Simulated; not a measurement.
**Simulated STM of Pd(111)-(√3×√3)R30°-La surface alloy**

Wanted: filled- and empty-state images of Pd(111)-(√3×√3)R30°-La surface alloy.

Method: plane-wave DFT, PBE-D3(BJ), built-in PAW, in the first sound run; inputs show where later runs differ.

Report form: the programs' logs are mostly left out.

**1. Set-up**

The cell holds 12 atoms: 11 Pd and 1 La. Its edges and angles: a = 4.764 Å, b = 4.764 Å, c = 25.126 Å, α = 90.0°, β = 90.0°, γ = 60.0°. Vacuum lies along c.

As a file:

```cif
data_structure
_symmetry_space_group_name_H-M 'P 1'
_symmetry_Int_Tables_number 1
_cell_length_a 4.7643
_cell_length_b 4.7643
_cell_length_c 25.1257
_cell_angle_alpha 90.000
_cell_angle_beta 90.000
_cell_angle_gamma 60.000
_cell_volume 493.90
loop_
_atom_site_label
_atom_site_type_symbol
_atom_site_fract_x
_atom_site_fract_y
_atom_site_fract_z
_atom_site_occupancy
Pd1 Pd 0.00000 0.00000 0.33830 1
Pd2 Pd 0.33333 0.33333 0.33830 1
Pd3 Pd 0.66667 0.66667 0.33830 1
Pd4 Pd 0.00000 0.66667 0.42769 1
Pd5 Pd 0.33333 0.00000 0.42769 1
Pd6 Pd 0.66667 0.33333 0.42769 1
Pd7 Pd 0.00000 0.33333 0.51707 1
Pd8 Pd 0.33333 0.66667 0.51707 1
Pd9 Pd 0.66667 0.00000 0.51707 1
Pd10 Pd 0.00000 0.00000 0.60646 1
Pd11 Pd 0.33333 0.33333 0.60646 1
La12 La 0.66667 0.66667 0.66170 1
```

**2. Relaxing the slab**

The structure is relaxed first, because levels and dipoles at a surface follow the positions of the outer atoms.

input.yaml

```yaml
crystal:
  lattice:
    - [4.7642575497, 0.0, 0.0]
    - [2.3821287749, 4.1259680682, 0.0]
    - [0.0, 0.0, 25.1256776414]
  atoms:
    - { symbol: Pd, position: [0.0, 0.0, 0.3382993335] }
    - { symbol: Pd, position: [0.33333333, 0.33333333, 0.3382993335] }
    - { symbol: Pd, position: [0.66666667, 0.66666667, 0.3382993335] }
    - { symbol: Pd, position: [0.0, 0.66666667, 0.4276856808] }
    - { symbol: Pd, position: [0.33333333, 0.0, 0.4276856808] }
    - { symbol: Pd, position: [0.66666667, 0.33333333, 0.4276856808] }
    - { symbol: Pd, position: [0.0, 0.33333333, 0.5170720281] }
    - { symbol: Pd, position: [0.33333333, 0.66666667, 0.5170720281] }
    - { symbol: Pd, position: [0.66666667, 0.0, 0.5170720281] }
    - { symbol: Pd, position: [0.0, 0.0, 0.6064583753] }
    - { symbol: Pd, position: [0.33333333, 0.33333333, 0.6064583753] }
    - { symbol: La, position: [0.66666667, 0.66666667, 0.6617006665] }
kpoints:
  mp_grid: { grid: [7, 7, 1] }
hamiltonian:
  xc: pbe
  dispersion: d3bj
scf:
  occupations: { method: fermi_dirac, width: 0.1 }
  convergence: { dr2_threshold: 1.0e-08 }
efield:
  axis: 3
  dipole_correction: true
  ramp_position: 0.97
  ramp_width: 0.06
relax:
  f_tol: 0.015
  max_steps: 90
  constraints: [{ sites: [0, 1, 2, 3, 4, 5] }]
output:
  write_potential: true
  write_density: true
  volumetric_format: npy
```

On the command line:

```bash
$ dft run input.yaml --threads 4 --pin off --max-ram 6144MiB --backend cpu --events-out ev --progress --plain --runs-dir out
```

Elapsed: 1.7 min, on 4 threads of Arm Neoverse V1, shared host; peak memory 1.6 GiB; 6.5 min of CPU time.

The steps of the relaxation:

```tsv
step	energy less that of the first step (eV)	largest force component (eV/Å)
1	0.0000	1.6883
2	-0.3270	1.0712
3	-0.4925	0.5708
4	-0.5615	0.1449
5	-0.5668	0.0166
6	-0.5669	0.0049
```

Forces are held to the 6 operations that the run works with; a distortion that breaks them can't arise in this run.

The atoms that moved most (Å):

```tsv
atom	dx	dy	dz	length
La12	0.000	0.000	-0.653	0.653
Pd9	-0.008	-0.014	0.027	0.032
Pd8	0.016	0.000	0.027	0.032
Pd7	-0.008	0.014	0.027	0.032
```

Final coordinates:

```cif
data_structure
_symmetry_space_group_name_H-M 'P 1'
_symmetry_Int_Tables_number 1
_cell_length_a 4.7643
_cell_length_b 4.7643
_cell_length_c 25.1257
_cell_angle_alpha 90.000
_cell_angle_beta 90.000
_cell_angle_gamma 60.000
_cell_volume 493.90
loop_
_atom_site_label
_atom_site_type_symbol
_atom_site_fract_x
_atom_site_fract_y
_atom_site_fract_z
_atom_site_occupancy
Pd1 Pd 0.00000 0.00000 0.33830 1
Pd2 Pd 0.33333 0.33333 0.33830 1
Pd3 Pd 0.66667 0.66667 0.33830 1
Pd4 Pd 0.00000 0.66667 0.42769 1
Pd5 Pd 0.33333 0.00000 0.42769 1
Pd6 Pd 0.66667 0.33333 0.42769 1
Pd7 Pd 0.99661 0.33672 0.51816 1
Pd8 Pd 0.33672 0.66667 0.51816 1
Pd9 Pd 0.66667 0.99661 0.51816 1
Pd10 Pd 0.00000 0.00000 0.60658 1
Pd11 Pd 0.33333 0.33333 0.60658 1
La12 La 0.66667 0.66667 0.63572 1
```

Numbers from this step:

```yaml
energy_at_zero_smearing: -82957.3290 eV
work_function_upper_face: 2.447 eV
work_function_lower_face: 5.241 eV
dipole_along_the_normal: 0.3035 e·Å
step_between_the_vacuum_levels: -2.794 eV
```

The relaxation took 6 steps and lowered the energy by 0.57 eV; the largest force on the free atoms ends at 0.0049 eV/Å.

The work function of the upper face is 2.45 eV.

**3. Band densities for the images**

This step: plane-wave DFT, PBE-D3(BJ), built-in PAW; Tersoff-Hamann images.

In the Tersoff-Hamann model the current follows the density of the states between the Fermi level and the bias, at the tip's place. That density is a faint tail, so the mesh is dense, empty bands are added and converged tightly, and narrow windows give the spectrum.

input.yaml

```yaml
crystal:
  lattice:
    - [4.7642575497, 0.0, 0.0]
    - [2.3821287749, 4.1259680682, 0.0]
    - [0.0, 0.0, 25.1256776414]
  atoms:
    - { symbol: Pd, position: [0.0, 0.0, 0.3382993335] }
    - { symbol: Pd, position: [0.3333333333, 0.3333333333, 0.3382993335] }
    - { symbol: Pd, position: [0.6666666667, 0.6666666667, 0.3382993335] }
    - { symbol: Pd, position: [1.7e-09, 0.6666666667, 0.4276856808] }
    - { symbol: Pd, position: [0.3333333317, 1.7e-09, 0.4276856808] }
    - { symbol: Pd, position: [0.6666666667, 0.3333333317, 0.4276856808] }
    - { symbol: Pd, position: [-0.0033892546, 0.336722588, 0.5181560591] }
    - { symbol: Pd, position: [0.336722588, 0.6666666667, 0.5181560591] }
    - { symbol: Pd, position: [0.6666666667, -0.0033892546, 0.5181560591] }
    - { symbol: Pd, position: [0.0, 0.0, 0.606575468] }
    - { symbol: Pd, position: [0.3333333333, 0.3333333333, 0.606575468] }
    - { symbol: La, position: [0.6666666667, 0.6666666667, 0.6357228021] }
kpoints:
  mp_grid: { grid: [18, 18, 1] }
hamiltonian:
  xc: pbe
  dispersion: d3bj
scf:
  occupations: { method: fermi_dirac, width: 0.05 }
  convergence: { dr2_threshold: 1.0e-09 }
  n_extra_bands: 25
efield:
  axis: 3
  dipole_correction: true
  ramp_position: 0.97
  ramp_width: 0.06
output:
  band_densities:
    - { e_range: [-0.05, 0] }
    - { e_range: [-0.4, 0] }
    - { e_range: [-1.2, 0] }
    - { e_range: [0, 0.05] }
    - { e_range: [0, 0.4] }
    - { e_range: [0, 1.2] }
    - { e_range: [-2.0, -1.8] }
    - { e_range: [-1.8, -1.6] }
    - { e_range: [-1.6, -1.4] }
    - { e_range: [-1.4, -1.2] }
    - { e_range: [-1.2, -1.0] }
    - { e_range: [-1.0, -0.8] }
    - { e_range: [-0.8, -0.6] }
    - { e_range: [-0.6, -0.4] }
    - { e_range: [-0.4, -0.2] }
    - { e_range: [-0.2, 0.0] }
    - { e_range: [0.0, 0.2] }
    - { e_range: [0.2, 0.4] }
    - { e_range: [0.4, 0.6] }
    - { e_range: [0.6, 0.8] }
    - { e_range: [0.8, 1.0] }
    - { e_range: [1.0, 1.2] }
    - { e_range: [1.2, 1.4] }
    - { e_range: [1.4, 1.6] }
    - { e_range: [1.6, 1.8] }
    - { e_range: [1.8, 2.0] }
  band_residual_tolerance: 0.0001
  dos: { projected: true, e_range: [-5, 4] }
  write_potential: true
  write_density: true
  volumetric_format: npy
```

It took 2.1 min on 4 threads; peak memory 3 GiB.

This step gave:

| Item | Value |
| --- | --- |
| energy at zero smearing | -82957.2949 eV |
| work function, upper face | 2.451 eV |
| work function, lower face | 5.276 eV |
| dipole along the normal | 0.3069 e·Å |
| decay constant at -0.05 V | 0.7947 Å⁻¹ |
| decay constant at -0.4 V | 0.8169 Å⁻¹ |
| decay constant at -1.2 V | 0.8690 Å⁻¹ |
| decay constant at +0.05 V | 0.8526 Å⁻¹ |
| decay constant at +0.4 V | 0.7976 Å⁻¹ |
| decay constant at +1.2 V | 0.5472 Å⁻¹ |
| step between the vacuum levels | -2.825 eV |

Tip height over the top atom over a1 and a2. Constant current at the density 7.814e-05 e/Å^3, sample bias +0.05 V.

Ten even steps from '0' (2.11 Å) to '9' (2.60 Å):
```
9999876666677899
9999876544456789
9999876533345678
8999876531123567
7899887542001356
7889887643101346
7889988764312346
7889998876433446
7889999887655556
7889999988766667
8889999998877777
8889999999888888
9999999999999999
9999888888899999
9999888888889999
9999877777788999
```
Columns: a1 from 0 to 0.938; rows upwards: a2 from 0 to 0.938.

Tip height over the top atom over a1 and a2. Constant current at the density 5.019e-05 e/Å^3, sample bias +0.4 V.

Values in Å, 16 rows by 16 columns:
```
4.04 4.04 4.04 4.03 4.01 4.00 3.98 3.97 3.96 3.96 3.97 3.98 4.00 4.01 4.03 4.04
4.04 4.04 4.04 4.03 4.01 3.99 3.97 3.95 3.94 3.94 3.94 3.95 3.97 3.99 4.01 4.03
4.03 4.03 4.03 4.03 4.01 3.99 3.97 3.95 3.93 3.92 3.92 3.93 3.95 3.97 3.99 4.01
4.01 4.03 4.03 4.03 4.01 4.00 3.97 3.95 3.92 3.91 3.90 3.91 3.92 3.95 3.97 4.00
4.00 4.02 4.03 4.03 4.02 4.00 3.98 3.95 3.93 3.91 3.90 3.90 3.91 3.93 3.95 3.98
3.99 4.01 4.03 4.03 4.03 4.01 3.99 3.97 3.94 3.92 3.90 3.90 3.90 3.92 3.94 3.97
3.99 4.01 4.02 4.03 4.03 4.02 4.01 3.99 3.96 3.94 3.92 3.91 3.91 3.92 3.94 3.96
3.98 4.00 4.02 4.03 4.04 4.03 4.02 4.00 3.98 3.96 3.94 3.93 3.92 3.93 3.94 3.96
3.99 4.00 4.02 4.03 4.04 4.04 4.03 4.02 4.00 3.99 3.97 3.95 3.95 3.95 3.95 3.97
3.99 4.01 4.02 4.03 4.04 4.04 4.04 4.03 4.02 4.01 3.99 3.98 3.97 3.97 3.97 3.98
4.00 4.01 4.02 4.03 4.04 4.04 4.04 4.04 4.03 4.02 4.01 4.00 4.00 3.99 3.99 4.00
4.01 4.02 4.03 4.03 4.04 4.04 4.04 4.04 4.04 4.03 4.03 4.02 4.01 4.01 4.01 4.01
4.03 4.03 4.03 4.03 4.03 4.03 4.03 4.03 4.03 4.03 4.03 4.03 4.03 4.03 4.03 4.03
4.04 4.03 4.03 4.03 4.03 4.02 4.02 4.02 4.02 4.02 4.03 4.03 4.03 4.03 4.04 4.04
4.04 4.04 4.03 4.03 4.02 4.01 4.01 4.00 4.00 4.01 4.01 4.02 4.03 4.03 4.04 4.04
4.04 4.04 4.04 4.03 4.01 4.00 3.99 3.99 3.98 3.99 3.99 4.00 4.01 4.03 4.04 4.04
```
Columns: a1 from 0 to 0.938; rows upwards: a2 from 0 to 0.938.

Tip height over the top atom over a1 and a2. Constant current at the density 4.327e-04 e/Å^3, sample bias -0.4 V.

Values in Å, 16 rows by 16 columns:
```
2.63 2.63 2.61 2.58 2.53 2.48 2.42 2.37 2.35 2.36 2.39 2.44 2.49 2.54 2.58 2.61
2.61 2.62 2.61 2.58 2.53 2.47 2.39 2.30 2.24 2.23 2.27 2.33 2.40 2.48 2.53 2.58
2.58 2.60 2.60 2.58 2.54 2.48 2.38 2.27 2.16 2.09 2.11 2.19 2.29 2.38 2.47 2.53
2.54 2.58 2.59 2.58 2.55 2.49 2.40 2.29 2.14 1.99 1.93 2.01 2.14 2.27 2.39 2.48
2.50 2.55 2.58 2.59 2.56 2.52 2.44 2.33 2.19 2.01 1.86 1.86 1.99 2.16 2.30 2.42
2.46 2.53 2.57 2.59 2.58 2.55 2.48 2.39 2.27 2.11 1.93 1.86 1.93 2.09 2.24 2.37
2.44 2.52 2.57 2.59 2.60 2.58 2.53 2.46 2.36 2.23 2.09 1.99 2.01 2.11 2.23 2.35
2.44 2.51 2.56 2.60 2.61 2.60 2.57 2.52 2.44 2.35 2.24 2.16 2.14 2.19 2.27 2.36
2.46 2.52 2.57 2.60 2.62 2.62 2.60 2.57 2.51 2.44 2.37 2.30 2.27 2.29 2.33 2.39
2.48 2.53 2.57 2.60 2.62 2.63 2.62 2.60 2.56 2.52 2.46 2.42 2.39 2.38 2.40 2.44
2.52 2.55 2.58 2.60 2.62 2.63 2.63 2.62 2.60 2.57 2.53 2.50 2.48 2.47 2.48 2.49
2.55 2.56 2.58 2.60 2.61 2.62 2.62 2.62 2.61 2.59 2.57 2.55 2.54 2.53 2.53 2.54
2.58 2.58 2.59 2.59 2.59 2.60 2.60 2.60 2.60 2.60 2.59 2.58 2.58 2.58 2.58 2.58
2.61 2.60 2.59 2.58 2.57 2.57 2.56 2.57 2.57 2.58 2.58 2.59 2.59 2.60 2.61 2.61
2.63 2.62 2.60 2.58 2.55 2.53 2.52 2.51 2.52 2.53 2.55 2.56 2.58 2.60 2.62 2.63
2.63 2.63 2.61 2.58 2.54 2.50 2.46 2.44 2.44 2.46 2.48 2.52 2.55 2.58 2.61 2.63
```
Columns: a1 from 0 to 0.938; rows upwards: a2 from 0 to 0.938.

Tip height over the top atom over a1 and a2. Constant current at the density 1.275e-03 e/Å^3, sample bias -1.2 V.

Ten even steps from '0' (1.86 Å) to '9' (2.63 Å):
```
9999887666678899
9999887655567889
9999886543345688
8999887531013578
8999987641001467
8899988653000356
7899998765311356
7899999876543456
7899999987665566
8899999998877677
8899999999888888
8999999999998888
9999999999999999
9999999999999999
9999988888899999
9999888777888999
```
Columns: a1 from 0 to 0.938; rows upwards: a2 from 0 to 0.938.

Density over a1 and a2. Constant height 4 Å over the top atom, sample bias -0.4 V.

Ten even steps from '0' (3.44 × 1e-5 e/Å³) to '9' (4.52 × 1e-5 e/Å³):
```
9998764433456789
9998754322234578
8998754211112457
7888764210001246
6788865310000134
5788876421000124
5688887532100123
5689998653211123
5689999865432234
6789999986544445
6789999998766556
7888999998877777
8888899998888888
9988888888888999
9998776667788999
9998765555667899
```
Columns: a1 from 0 to 0.938; rows upwards: a2 from 0 to 0.938.

Table of local density of states 4 A over the top atom by energy, zero at the Fermi level; values in e/(Å³ eV):

```tsv
energy (eV)	mean over the cell	over La (atom 12)	over Pd (atom 10)
-1.90	3.2e-5	2.6e-5	3.5e-5
-1.70	2.5e-5	2.0e-5	2.8e-5
-1.50	4.1e-5	3.0e-5	4.6e-5
-1.30	5.2e-5	4.4e-5	5.6e-5
-1.10	5.5e-5	4.2e-5	6.2e-5
-0.90	1.1e-4	9.4e-5	1.2e-4
-0.70	5.9e-5	5.5e-5	6.1e-5
-0.50	7.9e-5	6.2e-5	8.7e-5
-0.30	8.0e-5	7.2e-5	8.6e-5
-0.10	1.3e-4	1.0e-4	1.4e-4
-0.03	2.5e-4	2.0e-4	2.8e-4
0.03	1.4e-4	1.2e-4	1.5e-4
0.10	1.6e-4	1.3e-4	1.7e-4
0.30	9.5e-5	8.6e-5	1.0e-4
0.50	1.9e-4	1.3e-4	2.3e-4
0.70	2.5e-4	1.3e-4	3.1e-4
0.90	5.3e-4	4.4e-4	5.8e-4
1.10	0.00419	0.00422	0.00420
1.30	0.00640	0.00722	0.00605
1.50	0.00513	0.00652	0.00451
1.70	0.00187	0.00212	0.00175
1.90	0.00370	0.00447	0.00335
```

States from -1.2 to 0 eV. The planar mean of the window's density by height over the top atom:

```tsv
height over the top atom (Å)	planar mean of the window's density (e/Å³)
1.50	0.00605
1.75	0.00413
2.00	0.00281
2.25	0.00190
2.50	0.00128
2.75	8.5e-4
3.00	5.6e-4
3.25	3.7e-4
3.50	2.4e-4
3.75	1.6e-4
4.00	1.0e-4
4.25	6.6e-5
4.50	4.3e-5
4.75	2.7e-5
5.00	1.7e-5
5.25	1.1e-5
5.50	7.0e-6
5.75	4.4e-6
6.00	2.8e-6
6.25	1.7e-6
6.50	1.1e-6
6.75	6.9e-7
7.00	4.3e-7
7.25	2.7e-7
```

Projected DOS per atom over height of the atomic layer and energy from the Fermi level. Layers: Pd3 Pd3 Pd3 Pd2 La from below.

Ten even steps from '0' (0.0 states/eV) to '9' (24.4 states/eV), each cell a mean:
```
00000
00001
00001
00009
00003
00001
00000
00000
00000
00000
11000
00000
00000
00000
00000
10010
01010
00000
00000
00010
00010
00000
```
Columns: height of the atomic layer (Å) from 8.5 to 16.0 (not evenly spaced); rows upwards: energy from the Fermi level (eV) from -4.97 to 3.92.

Band density in the ca plane at fractional y = 0.667, with atoms of Pd and La within 0.2 Å of it.

Ten steps, logarithmic in the rise over the least value, from '0' (0.000 Å⁻³) to '9' (0.082 Å⁻³), each cell a mean:
```
11110268998520110000111111100000000000000000
23453136875310110000011111000000000000000000
45785213442100110000112122000000000000000000
68898410110000000000112232100000000000000000
68988410000000010000112232100000000000000000
57875300100001233211112222100000000000000000
34542000110014576311111111000000000000000000
11110000000036787421111111000000000000000000
10000000000036787521011111100000000000000000
11100001232125786420011111110000000000000000
10110023675213664210001111110000000000000000
10110146898521222110011111110000000000000000
00000269999631010000111111100000000000000000
```
Columns run along c (16.0 Å, from fractional 0.30 to 0.94 of the cell), rows up along a (4.8 Å). Atoms in or near the plane, at fractional coordinates: Pd at (0.34, 0.67), Pd at (0.43, 0.00), Pd at (0.52, 0.34), La at (0.64, 0.67).

Band density in the ca plane at fractional y = 0.667, with atoms of Pd and La within 0.2 Å of it.

Ten steps, logarithmic in the rise over the least value, from '0' (0.00 Å⁻³) to '9' (0.72 Å⁻³), each cell a mean:
```
11111158998410000000111110000000000000000000
34553136876310110000001111000000000000000000
57886313442100110000011121000000000000000000
79999511110000000000012222000000000000000000
79999510000000110000012222000000000000000000
67886410111001332111011222000000000000000000
34553101111014675321111111000000000000000000
12221000110036887531110110000000000000000000
11110000000036887531111110000000000000000000
11111001232125787521001111000000000000000000
11111024565313564310001111000000000000000000
11111147898411222100011111000000000000000000
10000158998520000000111111000000000000000000
```
Columns run along c (16.0 Å, from fractional 0.30 to 0.94 of the cell), rows up along a (4.8 Å). Atoms in or near the plane, at fractional coordinates: Pd at (0.34, 0.67), Pd at (0.43, 0.00), Pd at (0.52, 0.34), La at (0.64, 0.67).

(Continued in part 2 of 2.)

[Logs are printed without paths, hosts, clocks, repeated set-up lines and the standing remarks that a program may print on its own settings, such as how far it seeks lower states.]

[Hosts, paths, dates, database ids (printed as entryN), source tags and the programs' standing remarks are cut or masked in the printed files.]
